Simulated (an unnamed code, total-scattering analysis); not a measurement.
# Total scattering from aqueous ZnCl2 at 330 K

The model: ab initio molecular dynamics with the unnamed code (revPBE-D3(BJ), plane waves, PAW default files, Langevin thermostat, no spin, fixed volume, H with the mass of D). The average runs over 0.70 ps of 96 atoms, so shells between rare elements are rough. Mean temperature 325 K, largest m.s.d. 1.05 Å², energy drift -4 meV an atom (last third less first, no steady trend), Langevin friction 10 ps⁻¹; the first quarter of the run is discarded. Start: last frame of a classical run of this cell at the same density and temperature. So short a stretch relaxes bonds and nearest shells but still remembers its start. The density is set to 1.330 g/cm³. Composition: 30 H2O, 2 Zn2+ and 4 Cl-; O 31.2, H 62.5, Zn 2.1, Cl 4.2 atom %. Production: 139 frames 0.005 ps apart at 330 K, fixed volume (mean pressure 0.3 GPa).

S(Q) is the Faber–Ziman total, Σ ci cj fi fj (Sij − 1)/⟨f⟩² + 1. Below 4 Å⁻¹ the partials are summed on the cell's own reciprocal vectors (from 0.62 Å⁻¹) and folded with a Gaussian of σ = 0.14 Å⁻¹; above it they are transforms of g(r) out to 6.8 Å, tapered over the last 40 %. The fold lowers sharp peaks, and with so few vectors their positions are good to about 0.1 Å⁻¹. X-rays take neutral-atom form factors, neutrons coherent lengths (O 5.8037, H 6.6681, Zn 5.68, Cl 9.5792 fm). Hydrogen is taken as deuterium. G(r) = 4πrρ₀[g(r) − 1] carries the resolution of a Lorch-windowed transform up to 20 Å⁻¹. The patterns are simulated, not measured. The cell is small: beyond half the box only the part of each shell inside it is counted, and low-Q values rest on few vectors.

Predict the maxima of S(Q) and G(r), and the first shells.

Density 1.330 g/cm³, ρ₀ = 0.0946 Å⁻³. Mean square displacements over the run: O 0.87, H 1.05, Zn 0.23, Cl 0.41 Å² (damped by the Langevin friction of 10 ps⁻¹); the sample is a liquid as far as so short a run tells.

Maxima of S(Q), Q in Å⁻¹ (height): X-ray: 2.93 (1.74), 4.33 (1.06), 6.33 (1.41), 8.91 (1.09), 12.29 (1.05); neutron: 1.92 (1.65), 4.12 (0.89), 8.10 (1.15), 13.98 (1.08), 20.73 (1.05).

| Q (Å⁻¹) | X-ray | neutron |
| --- | --- | --- |
| 0.80 | -0.06 | 0.19 |
| 1.05 | -0.04 | 0.23 |
| 1.30 | 0.07 | 0.40 |
| 1.55 | 0.25 | 0.77 |
| 1.80 | 0.45 | 1.56 |
| 2.05 | 0.44 | 1.59 |
| 2.30 | 1.00 | 1.58 |
| 2.55 | 1.14 | 1.35 |
| 2.80 | 1.51 | 1.10 |
| 3.05 | 1.52 | 0.89 |
| 3.30 | 1.28 | 0.78 |
| 3.55 | 1.06 | 0.82 |
| 3.80 | 0.90 | 0.84 |
| 4.05 | 0.97 | 0.89 |
| 4.30 | 1.06 | 0.88 |
| 4.55 | 0.98 | 0.84 |
| 4.80 | 0.79 | 0.79 |
| 5.05 | 0.66 | 0.78 |
| 5.30 | 0.67 | 0.81 |
| 5.55 | 0.80 | 0.86 |
| 5.80 | 1.02 | 0.92 |
| 6.05 | 1.27 | 0.97 |
| 6.30 | 1.41 | 1.00 |
| 6.55 | 1.30 | 1.02 |
| 6.80 | 1.03 | 1.03 |
| 7.05 | 0.81 | 1.03 |
| 7.30 | 0.78 | 1.05 |
| 7.55 | 0.89 | 1.09 |
| 7.80 | 0.96 | 1.13 |
| 8.05 | 0.98 | 1.15 |
| 8.30 | 1.00 | 1.14 |
| 8.55 | 1.04 | 1.13 |
| 8.80 | 1.09 | 1.13 |
| 9.05 | 1.08 | 1.11 |
| 9.30 | 1.05 | 1.08 |
| 9.55 | 1.00 | 1.03 |
| 9.80 | 0.98 | 0.98 |

Maxima of G(r), r in Å (Å⁻²): X-ray: 2.26 (2.17), 3.19 (1.77), 4.28 (0.95), 5.08 (0.70), 6.07 (1.42); neutron: 0.98 (3.08), 1.55 (-0.25), 3.31 (0.92).

| pair | first peak (Å) | g there | first minimum (Å) | g there | neighbours | kind | X-ray weight (f = Z) | neutron weight |
| --- | --- | --- | --- | --- | --- | --- | --- | --- |
| O–H | 0.98 | 30.0 | 1.26 | 0.00 | 2.0 H per O, 1.0 O per H | within molecules | 0.16 | 0.36 |
| H–H | 1.55 | 3.7 | 1.84 | 0.10 | 1.0 | within molecules | 0.02 | 0.41 |
| O–Zn | 2.15 | 9.1 | 2.84 | 0.00 | 0.3 Zn per O, 4.5 O per Zn | between molecules | 0.16 | 0.01 |
| H–Cl | 2.22 | 2.5 | 2.84 | 0.54 | 0.3 Cl per H, 4.1 H per Cl | between molecules | 0.04 | 0.08 |
| Zn–Cl | 2.34 | 17.9 | 2.98 | 0.00 | 1.5 Cl per Zn, 0.8 Zn per Cl | between molecules | 0.04 | 0.00 |
| O–O | 2.80 | 2.4 | 3.74 | 0.72 | 6.0 | between molecules | 0.31 | 0.08 |
| O–Cl | 3.19 | 4.2 | 3.96 | 0.58 | 1.1 Cl per O, 8.1 O per Cl | between molecules | 0.18 | 0.03 |

Distances within molecules give the sharpest pair functions, and with hydrogen they rule the neutron S(Q) at high Q: O–H 0.98 Å and H–H 1.55 Å (first peaks only). Between molecules or ions, shells with a clear end include O–Zn at 2.15 Å (0.3 Zn per O, 4.5 O per Zn) and Zn–Cl at 2.34 Å (1.5 Cl per Zn, 0.8 Zn per Cl). Zn holds 4.5 O and 1.5 Cl in its first shell, 6.0 in all; contact pairs exchange slowly and may come from the start. On the last frame 90 % of the H on O, N or F point at an acceptor of another molecule or at an anion within hydrogen-bond range (2.35 Å to O, N, F; 2.85 Å to Cl, Br, I).

Cost of the run (unnamed code, dynamics of 920 steps, revPBE-D3(BJ), ZnH30Cl2O15, 96 atoms, k-mesh 1×1×1, cutoff 420 eV): 68 min of wall time on 4 threads of Arm Neoverse V1, shared host.
